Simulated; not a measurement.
# Simulated STM of Co monolayer on Ta(100), started ferromagnetic, part 3 of 3

Wanted: filled- and empty-state images of Co monolayer on Ta(100), started ferromagnetic.

Plane-wave DFT, PBE, built-in PAW (the session's first sound run).

So far, work function, upper face (eV): step 2 (relaxing the slab) 4.36.

### Step 3. Band densities for the images (continued)

Level of this step: plane-wave DFT, PBE, built-in PAW; Tersoff-Hamann images.

Spin polarisation of the vacuum states at 4 A against energy, zero at the Fermi level:

```tsv
energy (eV)	mean over the cell	over the first top atom	over the second top atom	over Co (atom 11)	over Ta (atom 9)
-1.90	4.3e-8	-5.1e-7	-5.1e-7	-5.1e-7	1.7e-6
-1.70	-2.3e-6	-7.7e-6	-7.7e-6	-7.7e-6	6.8e-8
-1.50	-1.0e-6	-1.0e-6	-1.0e-6	-1.0e-6	-1.3e-6
-1.30	-3.3e-6	-4.4e-6	-4.4e-6	-4.4e-6	-2.7e-6
-1.10	-3.3e-6	-4.8e-6	-4.8e-6	-4.8e-6	-2.1e-6
-0.90	-2.5e-6	-1.2e-6	-1.2e-6	-1.2e-6	-5.2e-6
-0.70	-1.9e-6	-2.1e-6	-2.1e-6	-2.1e-6	-2.3e-6
-0.50	-7.1e-7	-8.6e-7	-8.6e-7	-8.6e-7	-6.6e-7
-0.30	2.0e-7	1.9e-7	1.9e-7	1.9e-7	9.2e-8
-0.10	-2.7e-6	-2.8e-6	-2.8e-6	-2.8e-6	-2.8e-6
-0.05	-4.4e-6	-5.0e-6	-5.0e-6	-5.0e-6	-4.4e-6
0.05	-1.1e-6	-1.3e-6	-1.3e-6	-1.3e-6	-1.3e-6
0.10	5.3e-7	7.6e-7	7.6e-7	7.6e-7	3.6e-7
0.30	-3.2e-7	1.3e-7	1.3e-7	1.3e-7	-1.2e-6
0.50	-3.2e-6	-3.8e-6	-3.8e-6	-3.8e-6	-7.1e-7
0.70	-2.3e-6	-1.9e-7	-1.9e-7	-1.9e-7	-7.9e-7
0.90	-2.3e-6	9.7e-7	9.7e-7	9.7e-7	-2.7e-6
1.10	-4.6e-7	-7.2e-7	-7.2e-7	-7.2e-7	2.6e-6
1.30	1.6e-6	4.9e-6	4.9e-6	4.9e-6	-5.4e-6
1.50	4.0e-6	3.2e-6	3.2e-6	3.2e-6	4.4e-6
1.70	3.3e-6	1.1e-6	1.1e-6	1.1e-6	3.3e-6
1.90	6.8e-8	-2.6e-6	-2.6e-6	-2.6e-6	-1.4e-6
```

States from 0 to 1 eV. The planar mean of the window's density by height over the top atom:

```tsv
height over the top atom (Å)	planar mean of the window's density (e/Å³)
1.50	0.0159
1.75	0.0101
2.00	0.00628
2.25	0.00382
2.50	0.00230
2.75	0.00137
3.00	8.1e-4
3.25	4.8e-4
3.50	2.8e-4
3.75	1.6e-4
4.00	9.4e-5
4.25	5.4e-5
4.50	3.1e-5
4.75	1.8e-5
5.00	1.0e-5
5.25	5.7e-6
5.50	3.2e-6
5.75	1.8e-6
6.00	1.0e-6
6.25	5.8e-7
6.50	3.3e-7
6.75	1.8e-7
7.00	1.0e-7
```

Projected DOS per atom over height of the atomic layer and energy from the Fermi level. Layers: Ta2 Ta2 Ta2 Ta2 Ta2 Co2 from below.

Ten even steps from '0' (0.12 states/eV) to '9' (4.13 states/eV), each cell a mean:
```
122210
122210
122220
201120
311120
300010
100032
310122
821212
211223
212324
423216
334119
332229
221238
010122
121232
322222
111110
011110
001110
000000
```
Columns: height of the atomic layer (Å) from 8.5 to 16.2 (not evenly spaced); rows upwards: energy from the Fermi level (eV) from -4.97 to 3.85.

Band density in the ca plane at fractional y = 0.000, with atoms of Ta and Co within 0.2 Å of it.

Values in Å⁻³, 7 rows by 16 columns, each cell a mean:
```
0.00 0.00 0.01 0.01 0.01 0.02 0.02 0.00 0.08 0.02 0.00 0.00 0.00 0.00 0.00 0.00
0.00 0.01 0.01 0.01 0.01 0.01 0.01 0.00 0.01 0.00 0.00 0.00 0.00 0.00 0.00 0.00
0.01 0.01 0.01 0.01 0.01 0.01 0.01 0.01 0.01 0.00 0.00 0.00 0.00 0.00 0.00 0.00
0.01 0.01 0.00 0.01 0.01 0.01 0.01 0.01 0.01 0.00 0.00 0.00 0.00 0.00 0.00 0.00
0.01 0.01 0.01 0.01 0.01 0.01 0.01 0.01 0.01 0.00 0.00 0.00 0.00 0.00 0.00 0.00
0.00 0.01 0.01 0.01 0.01 0.02 0.02 0.00 0.01 0.01 0.00 0.00 0.00 0.00 0.00 0.00
0.00 0.00 0.01 0.01 0.01 0.01 0.01 0.00 0.15 0.03 0.00 0.00 0.00 0.00 0.00 0.00
```
Columns run along c (16.0 Å, from fractional 0.31 to 0.95 of the cell), rows up along a (4.7 Å). Atoms in or near the plane, at fractional coordinates: Ta at (0.34, 0.50), Ta at (0.41, 0.00), Ta at (0.47, 0.50), Ta at (0.54, 0.00), Ta at (0.61, 0.50), Co at (0.65, 0.00).

Band density in the ca plane at fractional y = 0.000, with atoms of Ta and Co within 0.2 Å of it.

Ten steps, logarithmic in the rise over the least value, from '0' (0.0 Å⁻³) to '9' (1.9 Å⁻³), each cell a mean:
```
00011232211112233321015885310000000000000000
00111222221122344321002332110000000000000000
11111111122222222221101111100000000000000000
12222211122222222222111110000000000000000000
23333211113332111122223210000000000000000000
33223311012221111112223100000000000000000000
33323311112332111122223210000000000000000000
22332211122332211222222110000000000000000000
11222111122222222222111111000000000000000000
01111222222122333321001221100000000000000000
00011232221122344431013664210000000000000000
00000132211111222320026996310000000000000000
```
Columns run along c (16.0 Å, from fractional 0.31 to 0.95 of the cell), rows up along a (4.7 Å). Atoms in or near the plane, at fractional coordinates: Ta at (0.34, 0.50), Ta at (0.41, 0.00), Ta at (0.47, 0.50), Ta at (0.54, 0.00), Ta at (0.61, 0.50), Co at (0.65, 0.00).

Band density in the ca plane at fractional y = 0.000, with atoms of Ta and Co within 0.2 Å of it.

Ten steps, logarithmic in the rise over the least value, from '0' (0.0 Å⁻³) to '9' (4.4 Å⁻³), each cell a mean:
```
00011232211111233320025885210000000000000000
00111222221112233321002332100000000000000000
11111111222222222221001111000000000000000000
12222111122222211221111100000000000000000000
23323211123333111122122100000000000000000000
33223321112222111111122100000000000000000000
33223221112332111112122100000000000000000000
22222211123332211122112100000000000000000000
11121111122222222221001110000000000000000000
01111222222122223221001221100000000000000000
00111232221112233320013564200000000000000000
00000122211111122220026996310000000000000000
```
Columns run along c (16.0 Å, from fractional 0.31 to 0.95 of the cell), rows up along a (4.7 Å). Atoms in or near the plane, at fractional coordinates: Ta at (0.34, 0.50), Ta at (0.41, 0.00), Ta at (0.47, 0.50), Ta at (0.54, 0.00), Ta at (0.61, 0.50), Co at (0.65, 0.00).

By hand: a state at energy E under a flat barrier decays with κ = 0.512 √(barrier in eV) Å⁻¹. For the window at +0.1 V the mean barrier is 4.32 − (+0.05) = 4.27 eV, so κ = 1.06 Å⁻¹ for states at the zone centre; the fit gives 1.05 Å⁻¹. The two agree.

Over the biases and setpoints the corrugation runs from 0.013 to 0.18 Å.

### Step 4. Varying the input

A run with a changed input: it repeats the earlier run that gave the images with kpoints.mp_grid.grid from [14, 14, 1] to [3, 3, 1]; its output block differs too.

input.yaml reads:

```yaml
crystal:
  lattice:
    - [4.6810468915, 0.0, 0.0]
    - [0.0, 4.6810468915, 0.0]
    - [0.0, 0.0, 25.0179882353]
  atoms:
    - { symbol: Ta, position: [0.0, 0.5, 0.3397555359] }
    - { symbol: Ta, position: [0.5, 0.0, 0.3397555359] }
    - { symbol: Ta, position: [0.0, 0.0, 0.4059079373] }
    - { symbol: Ta, position: [0.5, 0.5, 0.4059079373] }
    - { symbol: Ta, position: [0.0, 0.5, 0.4709693081] }
    - { symbol: Ta, position: [0.5, 0.0, 0.4709693081] }
    - { symbol: Ta, position: [0.0, 0.0, 0.5374806537] }
    - { symbol: Ta, position: [0.5, 0.5, 0.5374806537] }
    - { symbol: Ta, position: [0.0, 0.5, 0.6058229046] }
    - { symbol: Ta, position: [0.5, 0.0, 0.6058229046] }
    - { symbol: Co, position: [0.0, 0.0, 0.6483361455], spin: 3.0 }
    - { symbol: Co, position: [0.5, 0.5, 0.6483361455], spin: 3.0 }
magnetization:
  spin_polarized: true
kpoints:
  mp_grid: { grid: [3, 3, 1] }
hamiltonian:
  xc: pbe
scf:
  occupations: { method: fermi_dirac, width: 0.05 }
  convergence: { dr2_threshold: 1.0e-09 }
  n_extra_bands: 25
efield:
  axis: 3
  dipole_correction: true
  ramp_position: 0.97
  ramp_width: 0.06
output:
  band_densities: [{ e_range: [-0.5, 0] }, { e_range: [0, 0.5] }]
  write_potential: true
  write_density: true
  volumetric_format: npy
```

On the command line:

```sh
> dft run input.yaml --threads 4 --pin off --max-ram 6144MiB --backend cpu --events-out ev --progress --plain --runs-dir out
```

Numbers of over 12 decimals in the logs are rounded to 6 here.

What it wrote:

```text
[...]
Crystal: 12 atoms, lattice volume = 548.199 Å³
Basis set: ecut = 420 eV, 10715 PW (Γ)
Bands: 107, of which v1, the nominal top of the filled ones, is band 82 counted from 1 (81 counted from 0)
Symmetry: 16 space group operations
k-points: 3 of 9
[...]
Starting moments: Σ|m| = 6 μB on 2 of 12 sites
[...]
SCF iter   1: F=—  HF=-109576.057668 eV  |F-HF|=—  |Δ(HF+E_count)|=         —  Δρ=5.38e-2 (↑5.38e-2 ↓4.49e-2)  dr2=1.33e2  dr2_m=9.92e0  M=2.396 μB ∫|m|=3.245 μB  β_m=0.50  ethr=3.10e-3  p=-0.000 e·Å  D=-6.62e-7 V/Å  ΔV_dip=0.00 eV  dr2_dipole=1.05e1  V_vac-E_F(+/−)=7.32/7.32 eV  ⟨swp⟩=8.7  Hψ=2973  notcnv=0  defer=2
[...]
SCF iter  20: F=-109568.322650 eV  HF=-109568.322650 eV  |F-HF|=1.46e-10  |Δ(HF+E_count)|=  7.57e-10  Δρ=1.29e-7 (↑1.29e-7 ↓1.25e-7)  dr2=2.84e-10  dr2_m=4.43e-11  M=0.901 μB ∫|m|=0.997 μB  ethr=1.00e-12  p=-0.039 e·Å  D=-1.30e-2 V/Å  ΔV_dip=0.32 eV  dr2_dipole=4.47e-11  V_vac-E_F(+/−)=4.31/3.99 eV  ⟨swp⟩=14.0  Hψ=2712  notcnv=0
SCF 1 converged in 20 iterations: F = -109568.322650 eV  dr2 = 2.84e-10
[...]
Starting moments: Σ|m| = 36 μB on 12 of 12 sites
SCF iter   1: F=—  HF=-109566.205327 eV  |F-HF|=—  |Δ(HF+E_count)|=         —  Δρ=1.11e-1 (↑8.25e-2 ↓1.11e-1)  dr2=1.87e2  dr2_m=3.92e1  M=8.093 μB ∫|m|=8.129 μB  β_m=0.30  ethr=3.10e-3  p=-0.000 e·Å  D=-6.62e-7 V/Å  ΔV_dip=0.00 eV  dr2_dipole=6.32e1  V_vac-E_F(+/−)=7.59/7.59 eV  ⟨swp⟩=8.2  Hψ=2931  notcnv=0
[...]
SCF iter  28: F=-109568.322650 eV  HF=-109568.322650 eV  |F-HF|=1.75e-10  |Δ(HF+E_count)|=   1.15e-9  Δρ=2.94e-7 (↑2.94e-7 ↓1.24e-7)  dr2=7.33e-10  dr2_m=5.99e-11  M=0.901 μB ∫|m|=0.997 μB  ethr=1.00e-12  p=-0.039 e·Å  D=-1.30e-2 V/Å  ΔV_dip=0.32 eV  dr2_dipole=3.35e-11  V_vac-E_F(+/−)=4.31/3.99 eV  ⟨swp⟩=2.0  Hψ=1677  notcnv=0
SCF 2 converged in 28 iterations: F = -109568.322650 eV  dr2 = 7.33e-10
[...]
SCF converged after 20 iterations
Magnetization: 0.9011 μB (82.4505 up, 81.5495 down)
Absolute magnetization: 1.0005 μB (∫|ρ↑−ρ↓|, with the PAW one-centre terms)
[...]
Per-site moments (μB) at R_I (Å): [(0.014492, 1.182449), (0.014492, 1.182449), (0.00956268, 1.175985), (0.00956268, 1.175985), (0.014487, 1.175985), (0.014487, 1.175985), (0.031621, 1.144020), (0.031621, 1.144020), (0.012464, 1.060477), (0.012464, 1.060477), (0.285707, 1.060477), (0.285707, 1.060477)]
Free energy (F): -109568.322650 eV
[...]
Internal energy: -109568.176619 eV  (E = F + TS)
E sigma→0 (E₀):  -109568.249635 eV
Entropy (-TS):   -0.146031 eV (-12.169 meV/atom)
Fermi energy:    4.499994 eV
Dipole field:    D = -0.012955 V/Å  (p = -0.039249 e·Å, saw-weighted, corrected)
Work function:   Φ+ = 4.3142 eV   Φ− = 3.9901 eV
[...]
--- Band table (eV; the first three rows and the last of 6) ---
  k-point 0 ↑: bands = [... 78 lower, 4.2921, 4.2921, 4.3266, 4.8757, 4.8757, 4.9341, 4.9341, 5.2589, ... 21 higher]
  k-point 1 ↑: bands = [... 78 lower, 3.5824, 3.9897, 4.0226, 4.0675, 4.3265, 4.5201, 4.5420, 4.7626, ... 21 higher]
  k-point 2 ↑: bands = [... 78 lower, 4.1773, 4.3291, 4.3908, 4.5210, 4.5509, 4.6449, 4.6982, 4.9839, ... 21 higher]
  k-point 2 ↓: bands = [... 78 lower, 4.2486, 4.3659, 4.5279, 4.5708, 4.6053, 4.6840, 4.7670, 5.0117, ... 21 higher]
--- Band densities, each state counted as filled ---
  window                                       electrons  max residual (eV)  cut levels
  e_range: [-0.5, 0]                 3.000000 + 3.777778             1.9e-6           0
  e_range: [0, 0.5]                  4.888889 + 4.888889             4.7e-6           0
```

Elapsed: 76 s, on 4 threads of Arm Neoverse N1, shared host; peak memory 1.6 GiB; 4.9 min of CPU time.

```tsv
quantity	this run	earlier run	difference
work function, upper face (eV)	4.314	4.322	-0.0077
work function, lower face (eV)	3.990	4.009	-0.019
dipole along the normal (e·Å)	-0.03925	-0.03784	-0.0014
total moment (μB)	0.9011	1.67e-6	0.90
decay constant at -0.5 V (Å⁻¹)	1.070	1.051	0.019
corrugation at -0.5 V, setpoint from 3.5 Å (Å)	0.1038	0.07895	0.025
corrugation at -0.5 V, setpoint from 3.5 Å, polarised tip (Å)	0.1266	0.07895	0.048
decay constant at +0.5 V (Å⁻¹)	1.091	1.089	0.0025
corrugation at +0.5 V, setpoint from 3.5 Å (Å)	0.08270	0.1111	-0.028
```

What moves beyond 0.01 in its unit (for the dipole 0.5 % and 5e-5 e·Å, for corrugations under 0.1 Å a tenth of their size): total moment (+0.901 μB), dipole along the normal (-0.00141 e·Å), corrugation at -0.5 V, setpoint from 3.5 Å, polarised tip (+0.0476 Å), corrugation at -0.5 V, setpoint from 3.5 Å (+0.0249 Å) and corrugation at +0.5 V, setpoint from 3.5 Å (-0.0284 Å), among others.

The change shows in the results, which are not taken further.

### Step 5. A changed input

Another changed input: it repeats the earlier run that gave the images with crystal.symmetry to detect: false, scf.initial_density.chi_scale to 0.1 and kpoints.mp_grid.grid from [14, 14, 1] to [7, 7, 1]; its output block differs too.

Edit input.yaml of step 4 so:

```diff
@@ -18,2 +18,3 @@
     - { symbol: Co, position: [0.5, 0.5, 0.6483361455], spin: 3.0 }
+  symmetry: { detect: false }
 magnetization:
@@ -21,3 +22,3 @@
 kpoints:
-  mp_grid: { grid: [3, 3, 1] }
+  mp_grid: { grid: [7, 7, 1] }
 hamiltonian:
@@ -28,2 +29,3 @@
   n_extra_bands: 25
+  initial_density: { chi_scale: 0.1 }
 efield:
```

What it wrote:

```text
[...]
Crystal: 12 atoms, lattice volume = 548.199 Å³
Basis set: ecut = 420 eV, 10715 PW (Γ)
Bands: 107, of which v1, the nominal top of the filled ones, is band 82 counted from 1 (81 counted from 0)
Symmetry: 1 space group operations
k-points: 25 of 49 (time reversal used)
[...]
Starting moments: Σ|m| = 6 μB on 2 of 12 sites
[...]
SCF iter   1: F=—  HF=-109576.520845 eV  |F-HF|=—  |Δ(HF+E_count)|=         —  Δρ=5.66e-2 (↑5.66e-2 ↓4.59e-2)  dr2=1.26e2  dr2_m=1.09e1  M=1.964 μB ∫|m|=3.073 μB  β_m=0.45  ethr=3.10e-3  p=-0.007 e·Å  D=-2.37e-3 V/Å  ΔV_dip=0.06 eV  dr2_dipole=5.91e0  V_vac-E_F(+/−)=7.44/7.38 eV  ⟨swp⟩=8.9  Hψ=24965  notcnv=0  defer=51
[...]
SCF iter  24: F=-109568.461828 eV  HF=-109568.461828 eV  |F-HF|=2.04e-10  |Δ(HF+E_count)|=  2.76e-10  Δρ=1.19e-7 (↑1.19e-7 ↓8.40e-8)  dr2=2.29e-10  dr2_m=4.27e-12  M=-0.000 μB ∫|m|=0.000 μB  ethr=1.00e-12  p=-0.038 e·Å  D=-1.25e-2 V/Å  ΔV_dip=0.31 eV  dr2_dipole=2.74e-11  V_vac-E_F(+/−)=4.33/4.02 eV  ⟨swp⟩=13.6  Hψ=22297  notcnv=0
SCF 1 converged in 24 iterations: F = -109568.461828 eV  dr2 = 2.29e-10
[...]
Starting moments: Σ|m| = 36 μB on 12 of 12 sites
SCF iter   1: F=—  HF=-109566.112203 eV  |F-HF|=—  |Δ(HF+E_count)|=         —  Δρ=1.10e-1 (↑8.25e-2 ↓1.10e-1)  dr2=1.87e2  dr2_m=3.89e1  M=8.104 μB ∫|m|=8.142 μB  β_m=0.30  ethr=3.10e-3  p=-0.007 e·Å  D=-2.37e-3 V/Å  ΔV_dip=0.06 eV  dr2_dipole=6.42e1  V_vac-E_F(+/−)=7.63/7.57 eV  ⟨swp⟩=7.9  Hψ=25554  notcnv=0
[...]
SCF iter  27: F=-109568.461828 eV  HF=-109568.461828 eV  |F-HF|=2.47e-10  |Δ(HF+E_count)|=  1.16e-10  Δρ=9.21e-8 (↑9.21e-8 ↓8.26e-8)  dr2=1.36e-10  dr2_m=3.46e-12  M=0.000 μB ∫|m|=0.000 μB  ethr=1.00e-12  p=-0.038 e·Å  D=-1.25e-2 V/Å  ΔV_dip=0.31 eV  dr2_dipole=1.82e-12  V_vac-E_F(+/−)=4.33/4.02 eV  ⟨swp⟩=1.0  Hψ=10839  notcnv=0
SCF 2 converged in 27 iterations: F = -109568.461828 eV  dr2 = 1.36e-10
[...]
SCF converged after 24 iterations
Magnetization: -0.0000 μB (82.0000 up, 82.0000 down)
Absolute magnetization: 0.0000 μB (∫|ρ↑−ρ↓|, with the PAW one-centre terms)
[...]
Per-site moments (μB) at R_I (Å): [(4.559678938925458e-7, 1.182449), (5.442729850158841e-7, 1.182449), (-3.440794009305635e-7, 1.175985), (-4.3271554453297034e-7, 1.175985), (-3.0084713923576193e-7, 1.175985), (-3.159568737105607e-7, 1.175985), (3.1898659993875865e-7, 1.144020), (-1.0986708151097251e-6, 1.144020), (-1.082911227264482e-6, 1.060477), (-1.0872248241364955e-6, 1.060477), (1.00160423505674e-5, 1.060477), (-1.0000780559057659e-5, 1.060477)]
Free energy (F): -109568.461828 eV
[...]
Internal energy: -109568.340107 eV  (E = F + TS)
E sigma→0 (E₀):  -109568.400967 eV
Entropy (-TS):   -0.121720 eV (-10.143 meV/atom)
Fermi energy:    4.456236 eV
Dipole field:    D = -0.012472 V/Å  (p = -0.037785 e·Å, saw-weighted, corrected)
Work function:   Φ+ = 4.3277 eV   Φ− = 4.0156 eV
[...]
--- Band table (eV; the first three rows and the last of 50) ---
  k-point 0 ↑: bands = [... 78 lower, 4.3320, 4.3320, 4.3731, 4.9431, 4.9431, 4.9746, 4.9746, 5.3127, ... 21 higher]
  k-point 1 ↑: bands = [... 78 lower, 4.1429, 4.2684, 4.2768, 4.6770, 4.7025, 4.9213, 4.9630, 5.1612, ... 21 higher]
  k-point 2 ↑: bands = [... 78 lower, 3.7966, 4.0364, 4.2334, 4.2542, 4.4527, 4.6646, 4.6959, 4.8718, ... 21 higher]
  k-point 24 ↓: bands = [... 78 lower, 3.7590, 3.9024, 3.9855, 4.0813, 4.2485, 4.5386, 4.7269, 4.7410, ... 21 higher]
--- Band densities, each state counted as filled ---
  window                                       electrons  max residual (eV)  cut levels
  e_range: [-0.5, 0]                 3.775510 + 3.775510             2.8e-6           0
  e_range: [0, 0.5]                  4.122449 + 4.122449             1.3e-5           0
```

Run time: 12 min. Hardware: 4 threads; peak memory 3.6 GiB; 46 min of CPU time.

```tsv
quantity	this run	earlier run	difference
work function, upper face (eV)	4.328	4.322	0.0058
work function, lower face (eV)	4.016	4.009	0.0062
dipole along the normal (e·Å)	-0.03778	-0.03784	5.7e-5
decay constant at -0.5 V (Å⁻¹)	1.049	1.051	-0.0020
corrugation at -0.5 V, setpoint from 3.5 Å (Å)	0.08493	0.07895	0.0060
corrugation at -0.5 V, setpoint from 3.5 Å, polarised tip (Å)	0.08493	0.07895	0.0060
decay constant at +0.5 V (Å⁻¹)	1.096	1.089	0.0076
corrugation at +0.5 V, setpoint from 3.5 Å (Å)	0.1028	0.1111	-0.0082
```

Nothing in the table moves by 0.01 in its unit (for the dipole 0.5 % and 5e-5 e·Å). The run took 51 SCF cycles against 46.

The change did no harm here.

### Step 6. Outcome

```yaml
work_function: 4.32 eV
filled_states_sample_bias_minus_0p1_v_setpoint_the_mean_density_at_3p5_a: corrugation 0.013 Å, highest over Co
filled_states_sample_bias_minus_0p5_v_setpoint_the_mean_density_at_3p5_a: corrugation 0.079 Å, highest over Co
filled_states_sample_bias_minus_1_v_setpoint_the_mean_density_at_3p5_a: corrugation 0.071 Å, highest over Co
empty_states_sample_bias_plus_0p1_v_setpoint_the_mean_density_at_3p5_a: corrugation 0.11 Å, highest over Co
empty_states_sample_bias_plus_0p5_v_setpoint_the_mean_density_at_3p5_a: corrugation 0.11 Å, highest over Co
empty_states_sample_bias_plus_1_v_setpoint_the_mean_density_at_3p5_a: corrugation 0.18 Å, highest over Co
```

The bright spots lie over Co in the filled states and over Co in the empty states, with corrugations from 0.013 to 0.18 Å. Between 3 and 5 Å the density falls as exp(−2κz) with κ from 1.05 to 1.10 Å⁻¹, so the current drops by a factor of 8.1 to 9.0 per ångström. Windows of 0.1 eV or less hold few states of the mesh, so their images are sensitive to sampling. The Tersoff-Hamann model takes an s-wave tip and leaves out forces between tip and sample. The in-plane cell was held at the value typed in, not relaxed. The magnetic order is the one reached from the typed start; other orders were not compared. Spin-orbit coupling is left out, which matters for the bands of elements this heavy.

[Logs are printed without paths, hosts, clocks, repeated set-up lines and the standing remarks that a program may print on its own settings, such as how far it seeks lower states.]

[Hosts, paths, dates, database ids (printed as entryN), source tags and the programs' standing remarks are cut or masked in the printed files.]
